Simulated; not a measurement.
# Zr3SbC antiperovskite: lattice stability ahead of a resistivity run

The plan: relax Zr3SbC antiperovskite, check its phonons, and, if the lattice is stable, compute its Eliashberg function and ρ(T).

Method: DFT PBE, scalar-relativistic, plane waves, PAW; PAW set soft_1.

Report form: the programs' logs are mostly left out.

The structure was built from a prototype and need not be the compound's stable phase.

**1. Starting point**

Symmetry: Pm-3m, No. 221, cubic system. The conventional cell has a = 4.702 Å, b = 4.702 Å, c = 4.702 Å, α = 90.00°, β = 90.00°, γ = 90.00°. Nearest to Sb lie 12 Zr at 3.32 Å. Zr has 2 C at 2.35 Å and 8 Zr at 3.32 Å and 4 Sb at 3.32 Å nearest. Nearest to C lie 6 Zr at 2.35 Å. Farther neighbours are not listed.

**2. Rough relaxation**

Large forces or a large pressure at the start call for a first relaxation with loose thresholds.

input.yaml reads:

```yaml
crystal:
  lattice:
    - [4.70168, 0.0, 0.0]
    - [0.0, 4.70168, 0.0]
    - [0.0, 0.0, 4.70168]
  atoms:
    - { symbol: Sb, position: [0.0, 0.0, 0.0] }
    - { symbol: Zr, position: [0.5, 0.5, 0.0] }
    - { symbol: Zr, position: [0.5, 0.0, 0.5] }
    - { symbol: Zr, position: [0.0, 0.5, 0.5] }
    - { symbol: C, position: [0.5, 0.5, 0.5] }
kpoints:
  mp_grid: { grid: [4, 4, 4] }
hamiltonian:
  xc: pbe
  pseudopotentials: { kind: paw, paw: { folder: soft_1 } }
scf:
  occupations: { method: gaussian, width: 0.1 }
output:
  forces: true
  stress: true
  eigenvalues: true
relax:
  adjacent_minimum: "off"
  f_tol: 0.05
  max_steps: 80
  cell: { stress_tol: 0.5 }
```

Started as:

```
$ dft run input.yaml --threads 8 --pin off --max-ram 20480MiB --backend cpu --events-out ev --progress --plain --runs-dir out
```

Wall time 4.7 s (8 threads of Arm Neoverse N1, shared host); peak memory 0.47 GiB.

Step by step:

```tsv
step	energy less that of the first step (eV)	largest force component (eV/Å)	pressure (GPa)	volume (Å³)
1	0.0000	0.0000	-9.79	103.93
2	-0.1313	0.0000	9.44	89.46
3	-0.2871	0.0000	-1.14	96.03
4	-0.2902	0.0000	-0.11	95.27
5*	-0.2888	0.0000	-0.12	95.27
```

Relaxation steps marked * repeat the geometry before them on a plane-wave basis chosen anew for their cell, so energy and pressure can jump there.

Forces are held to the 48 operations that the run works with; a distortion that breaks them can't arise in this run.

```tsv
conventional cell, symmetrised	before	after	change
a (Å)	4.702	4.567	-2.9 %
b (Å)	4.702	4.567	-2.9 %
c (Å)	4.702	4.567	-2.9 %
volume (Å³/atom)	20.79	19.05	-8.3 %
```

Final coordinates:

```cif
data_structure
_symmetry_space_group_name_H-M 'P 1'
_symmetry_Int_Tables_number 1
_cell_length_a 4.5672
_cell_length_b 4.5672
_cell_length_c 4.5672
_cell_angle_alpha 90.000
_cell_angle_beta 90.000
_cell_angle_gamma 90.000
_cell_volume 95.27
loop_
_atom_site_label
_atom_site_type_symbol
_atom_site_fract_x
_atom_site_fract_y
_atom_site_fract_z
_atom_site_occupancy
Sb1 Sb 0.00000 0.00000 0.00000 1
Zr2 Zr 0.50000 0.50000 0.00000 1
Zr3 Zr 0.50000 0.00000 0.50000 1
Zr4 Zr 0.00000 0.50000 0.50000 1
C5 C 0.50000 0.50000 0.50000 1
```

This step gave:

```yaml
pressure: -0.1229 GPa
volume_per_atom: 19.05 Å³/atom
metallic_on_mesh: yes
gap_on_the_k_mesh: 0 eV
```

The largest force is now zero by symmetry and the largest stress component 0.12 GPa.

**3. Relaxing cell and atoms**

The structure is brought to rest under this functional.

input.yaml, the sections that differ from step 2:

```yaml
crystal:
  lattice:
    - [4.5672225232, 0.0, 0.0]
    - [0.0, 4.5672225232, 0.0]
    - [0.0, 0.0, 4.5672225232]
  atoms:
    - { symbol: Sb, position: [0.0, 0.0, 0.0] }
    - { symbol: Zr, position: [0.5, 0.5, 0.0] }
    - { symbol: Zr, position: [0.5, 0.0, 0.5] }
    - { symbol: Zr, position: [0.0, 0.5, 0.5] }
    - { symbol: C, position: [0.5, 0.5, 0.5] }
kpoints:
  mp_grid: { grid: [6, 6, 6] }
relax:
  adjacent_minimum: "off"
  f_tol: 0.005
  max_steps: 80
  cell: { stress_tol: 0.05 }
# hamiltonian, scf, output: as in step 2
```

The job ended after 5 s (8 threads; peak memory 0.51 GiB; 32 s of CPU time).

Little changed from the start: no atom moved by 0.005 Å and no cell edge by 0.1 %.

Numbers from this step:

- pressure: 9.01e-5 GPa
- volume per atom: 19.06 Å³/atom

The largest force is now zero by symmetry and the largest stress component 9.0e-5 GPa, small enough for phonons.

**4. Phonons by linear response: q 2×2×2, k 4×4×4**

Before any scattering is computed, the phonons show whether the structure is a minimum.

input.yaml reads:

```yaml
crystal:
  lattice:
    - [4.567898335, 0.0, 0.0]
    - [0.0, 4.567898335, 0.0]
    - [0.0, 0.0, 4.567898335]
  atoms:
    - { symbol: Sb, position: [0.0, 0.0, 0.0] }
    - { symbol: Zr, position: [0.5, 0.5, 0.0] }
    - { symbol: Zr, position: [0.5, 0.0, 0.5] }
    - { symbol: Zr, position: [0.0, 0.5, 0.5] }
    - { symbol: C, position: [0.5, 0.5, 0.5] }
kpoints:
  mp_grid: { grid: [4, 4, 4] }
hamiltonian:
  xc: pbe
  pseudopotentials: { kind: paw, paw: { folder: soft_1 } }
scf:
  occupations: { method: methfessel_paxton, width: 0.2 }
output:
  eigenvalues: true
phonons:
  method: dfpt
  qmesh: [2, 2, 2]
  temperatures: { t_max: 1000, t_step: 50 }
  qpath:
    path:
      - [[0.0, 0.0, 0.0], [0.0, 0.5, 0.0], [0.5, 0.5, 0.0], [0.0, 0.0, 0.0], [0.5, 0.5, 0.5], [0.0, 0.5, 0.0]]
      - [[0.5, 0.5, 0.5], [0.5, 0.5, 0.0]]
    npoints: 10
```

Elapsed: 71 s, on 8 threads; peak memory 0.77 GiB.

This step gave:

- share of imaginary modes in the plain interpolation between solved wavevectors: 0.1943
- highest frequency, solved or plainly interpolated: 490.6 cm⁻¹

Solved on the 2×2×2 mesh alone; all other wavevectors are interpolated. Phonon branches along the path, in cm⁻¹:

```tsv
point	branch 1	branch 2	branch 3	branch 4	branch 12	branch 13	branch 14	branch 15
Γ	0	0	0	80	157	491	491	491
halfway	-72	-33	-33	74	173	464	480	480
X	-121	-114	11	11	205	432	468	468
halfway	-121	-100	-34	44	205	424	446	459
M	-126	-83	-83	-45	220	416	416	449
halfway	-92	-42	-28	51	166	455	455	469
Γ	0	0	0	80	157	491	491	491
halfway	-86	-86	-54	68	176	449	449	450
R	-101	-101	-101	66	262	428	428	428
halfway	-112	-107	-67	72	214	423	442	444
X	-121	-114	11	11	205	432	468	468
jump to R	-101	-101	-101	66	262	428	428	428
halfway	-114	-97	-97	72	237	422	422	441
M	-126	-83	-83	-45	220	416	416	449
```

Lowest modes at the softest wavevector of the mesh. The modes at q = (0.500, 0.500, 0.000) (shares of kinetic energy by element, %) (negative means imaginary):

```tsv
mode	frequency (cm⁻¹)	Sb %	Zr %	C %
1	-126.1	0	100	0
2	-83.2	2	96	2
3	-83.2	2	96	2
4	-45.1	0	83	17
5	57.2	0	100	0
6	57.2	0	100	0
```

Displacements in mode 1 (-126.1 cm⁻¹), the largest set to 1, in the home cell:
```
Sb1  0.00  0.00  0.00
Zr2  0.00  0.00  0.00
Zr3 -1.00  0.00  0.00
Zr4  0.00  1.00  0.00
C5   0.00  0.00  0.00
```

Displacements in mode 3 (-83.2 cm⁻¹), the largest set to 1, in the home cell:
```
Sb1  0.05  0.11  0.00
Zr2 -1.00 -0.43  0.00
Zr3  0.00  0.00  0.00
Zr4  0.00  0.00  0.00
C5   0.39  0.17  0.00
```

Among the solved wavevectors the lowest mode, translations apart, is -126 cm⁻¹, imaginary.

**5. Phonons by linear response: q 2×2×2, k 6×6×6**

An imaginary mode on so few k-points may come from the sampling, so the phonons are repeated with another k mesh.

Changes to input.yaml since step 4:

```diff
@@ -12,3 +12,3 @@
 kpoints:
-  mp_grid: { grid: [4, 4, 4] }
+  mp_grid: { grid: [6, 6, 6] }
 hamiltonian:
```

The mesh is denser.

It took 2.3 min on 8 threads; peak memory 0.99 GiB.

Numbers from this step:

* share of imaginary modes in the plain interpolation between solved wavevectors: 0.1688
* highest frequency, solved or plainly interpolated: 503.3 cm⁻¹

Solved on the 2×2×2 mesh alone; all other wavevectors are interpolated. The phonon branches at the labelled points (cm⁻¹):

```tsv
point	branch 1	branch 2	branch 3	branch 4	branch 12	branch 13	branch 14	branch 15
Γ	0	0	0	91	155	503	503	503
halfway	-58	-19	-19	90	171	467	492	492
X	-117	-52	54	54	210	420	480	480
halfway	-113	-74	5	43	213	416	425	449
M	-111	-78	-78	-38	231	361	411	411
halfway	-80	-37	32	71	173	458	458	460
Γ	0	0	0	91	155	503	503	503
halfway	-78	-78	-24	75	189	442	442	444
R	-101	-101	-101	81	266	443	443	443
halfway	-109	-91	-61	81	223	421	425	428
X	-117	-52	54	54	210	420	480	480
jump to R	-101	-101	-101	81	266	443	443	443
halfway	-106	-95	-95	82	245	402	427	427
M	-111	-78	-78	-38	231	361	411	411
```

Lowest modes at the softest wavevector of the mesh. Modes at q = (0.000, 0.000, 0.500), with each element's share of the kinetic energy (negative means imaginary):

```tsv
mode	frequency (cm⁻¹)	Sb %	Zr %	C %
1	-116.6	0	97	3
2	-51.9	0	100	0
3	54.4	0	92	8
4	54.4	0	92	8
5	54.9	3	97	0
6	54.9	3	97	0
```

Displacements in mode 1 (-116.6 cm⁻¹), the largest set to 1, in the home cell:
```
Sb1  0.00  0.00  0.00
Zr2  0.00  0.00  0.00
Zr3  0.00  0.00  1.00
Zr4  0.00  0.00  1.00
C5   0.00  0.00 -0.69
```

Displacements in mode 2 (-51.9 cm⁻¹), the largest set to 1, in the home cell:
```
Sb1  0.00  0.00  0.00
Zr2  0.00  0.00  0.00
Zr3  0.00  0.00  1.00
Zr4  0.00  0.00 -1.00
C5   0.00  0.00  0.00
```

The modes has structure finer than the step of the table below, so its rows give means over 25 cm⁻¹, whole bins alone (the curve runs from -125 to 528 cm⁻¹). Peaks (cm⁻¹: height): C 425.6: 0.0613; Sb 84.4: 0.127; Zr -104.6: 0.0456, 109.1: 0.0723, 211.9: 0.0182.

Phonopy on the run's constants, 13x13x13 mesh, Gaussian sigma 4.7 cm⁻¹. Table of modes by wavenumber; means over each step; values in 1/cm⁻¹/cell:

```tsv
wavenumber (cm⁻¹)	C	Sb	Zr
-100	3.1e-4	2.8e-5	0.0366
-75	2.1e-4	9.1e-5	0.0275
-50	2.4e-4	3.1e-4	0.0170
-25	3.3e-4	0.00125	0.0107
0	1.1e-4	3.1e-4	0.00339
25	4.7e-4	8.9e-4	0.0130
50	5.2e-4	0.00190	0.0206
75	0.00192	0.0574	0.0395
100	0.00144	0.0491	0.0582
125	0.00212	0.00460	0.0487
150	0.00204	0.00361	0.0311
175	7.8e-4	2.6e-4	0.00890
200	6.9e-4	4.3e-5	0.0130
225	4.2e-4	2.1e-5	0.0116
250	8.4e-5	6.2e-7	0.00338
275	1.9e-6	0	2.4e-4
300	0	0	0
325	0	0	0
350	9.8e-5	0	2.0e-5
375	0.00192	0	3.6e-4
400	0.00774	2.1e-5	8.6e-4
425	0.0492	2.0e-4	0.00317
450	0.0256	6.8e-5	0.00320
475	0.0185	3.4e-5	0.00294
500	0.00511	1.5e-5	8.7e-4
```

No LO-TO term; unit eigenvectors of the mass-weighted matrix. Modes at Γ, with each element's share of the kinetic energy:

```tsv
mode	frequency (cm⁻¹)	symmetry	Sb %	Zr %	C %
1	0.0	T1u	30	67	3
2	0.0	T1u	30	67	3
3	0.0	T1u	30	67	3
4	91.3	T1u	51	47	2
5	91.3	T1u	51	47	2
6	91.3	T1u	51	47	2
7	151.5	T2u	0	100	0
8	151.5	T2u	0	100	0
9	151.5	T2u	0	100	0
10	155.2	T1u	19	71	10
11	155.2	T1u	19	71	10
12	155.2	T1u	19	71	10
13	503.3	T1u	0	15	85
14	503.3	T1u	0	15	85
15	503.3	T1u	0	15	85
```

Displacements in mode 6 (91.3 cm⁻¹), the largest set to 1:
```
Sb1 -0.05 -0.24  1.00
Zr2  0.04  0.19  0.14
Zr3  0.04 -0.03 -0.78
Zr4 -0.01  0.19 -0.78
C5  -0.03 -0.15  0.63
```

Displacements in mode 15 (503.3 cm⁻¹), the largest set to 1:
```
Sb1  0.00 -0.01 -0.02
Zr2  0.00  0.01 -0.15
Zr3  0.00 -0.04  0.02
Zr4  0.00  0.01  0.02
C5   0.00  0.28  1.00
```

Among the solved wavevectors the lowest mode, translations apart, is -117 cm⁻¹, imaginary.

**6. Phonons: Fermi–Dirac smearing of 0.3 eV**

The phonons are repeated on the same meshes with a wide Fermi–Dirac smearing, to see whether the soft mode comes from sharp features of the Fermi surface.

Changes to input.yaml since step 5:

```diff
@@ -17,3 +17,3 @@
 scf:
-  occupations: { method: methfessel_paxton, width: 0.2 }
+  occupations: { method: fermi_dirac, width: 0.3 }
 output:
```

Run time: 2.5 min. Hardware: 8 threads; peak memory 1 GiB.

Numbers from this step:

```yaml
share_of_imaginary_modes_in_the_plain_interpolation_between_solved_wavevectors: 0.0703
highest_frequency_solved_or_plainly_interpolated: 519.1 cm⁻¹
```

Solved on the 2×2×2 mesh alone; all other wavevectors are interpolated. Phonon branches along the path, in cm⁻¹:

```tsv
point	branch 1	branch 2	branch 3	branch 4	branch 12	branch 13	branch 14	branch 15
Γ	0	0	0	115	171	519	519	519
halfway	33	33	67	111	184	502	512	512
X	62	76	76	84	211	481	505	505
halfway	-61	70	78	85	219	481	493	494
M	-90	64	64	97	238	480	480	480
halfway	-18	45	88	93	192	497	498	503
Γ	0	0	0	115	171	519	519	519
halfway	-9	-9	60	95	204	493	493	494
R	-80	-80	-80	92	266	487	487	487
halfway	-60	-50	41	93	229	482	488	489
X	62	76	76	84	211	481	505	505
jump to R	-80	-80	-80	92	266	487	487	487
halfway	-85	-51	-51	93	248	484	484	484
M	-90	64	64	97	238	480	480	480
```

Lowest modes at the softest wavevector of the mesh. The modes at q = (0.500, 0.000, 0.500) (shares of kinetic energy by element, %) (negative means imaginary):

```tsv
mode	frequency (cm⁻¹)	Sb %	Zr %	C %
1	-89.5	0	100	0
2	63.7	13	87	0
3	63.7	13	87	0
4	96.6	100	0	0
5	97.2	0	100	0
6	97.2	0	100	0
```

Displacements in mode 1 (-89.5 cm⁻¹), the largest set to 1, in the home cell:
```
Sb1  0.00  0.00  0.00
Zr2  1.00  0.00  0.00
Zr3  0.00  0.00  0.00
Zr4  0.00  0.00 -1.00
C5   0.00  0.00  0.00
```

Displacements in mode 5 (97.2 cm⁻¹), the largest set to 1, in the home cell (x, y, z of the real part, then of the imaginary part):
```
Sb1  0.00  0.00  0.00  0.00  0.00  0.00
Zr2  0.00 -1.00  0.00  0.00  0.01  0.00
Zr3  0.00  0.00  0.00  0.00  0.00  0.00
Zr4  0.00  0.07  0.00  0.00  0.09  0.00
C5   0.00  0.00  0.00  0.00  0.00  0.00
```

Among the solved wavevectors the lowest mode, translations apart, is -89.5 cm⁻¹, imaginary.

Between step 5 and this run (occupations Fermi-Dirac and smearing width 0.3 eV) the value for the highest frequency, solved or plainly interpolated moves from 503 cm⁻¹ to 519 cm⁻¹ (+3 %).

**7. Summary of results**

* phonon run of the rows without a label of their own: PBE, q 2×2×2, k 6×6×6
* softest mode on the q mesh: -117 cm⁻¹ at q = (0, 0, 0.5)
* highest frequency, solved or plainly interpolated: 503 cm⁻¹

**Reading.** The lattice is dynamically unstable at this level: a mode at q = (0, 0, 0.5) is imaginary, 117i cm⁻¹, so no harmonic coupling constant or resistivity is defined for this structure. These meshes are coarse, and single modes of a metal can move by tens of cm⁻¹ with the k mesh. The phonon runs are not spin-polarised. The structure was built by hand as an ordered model, and its stability against other phases was not tested.

[Logs are printed without paths, hosts, clocks, repeated set-up lines and the standing remarks that a program may print on its own settings, such as how far it seeks lower states.]

[Hosts, paths, dates, database ids (printed as entryN), source tags and the programs' standing remarks are cut or masked in the printed files.]
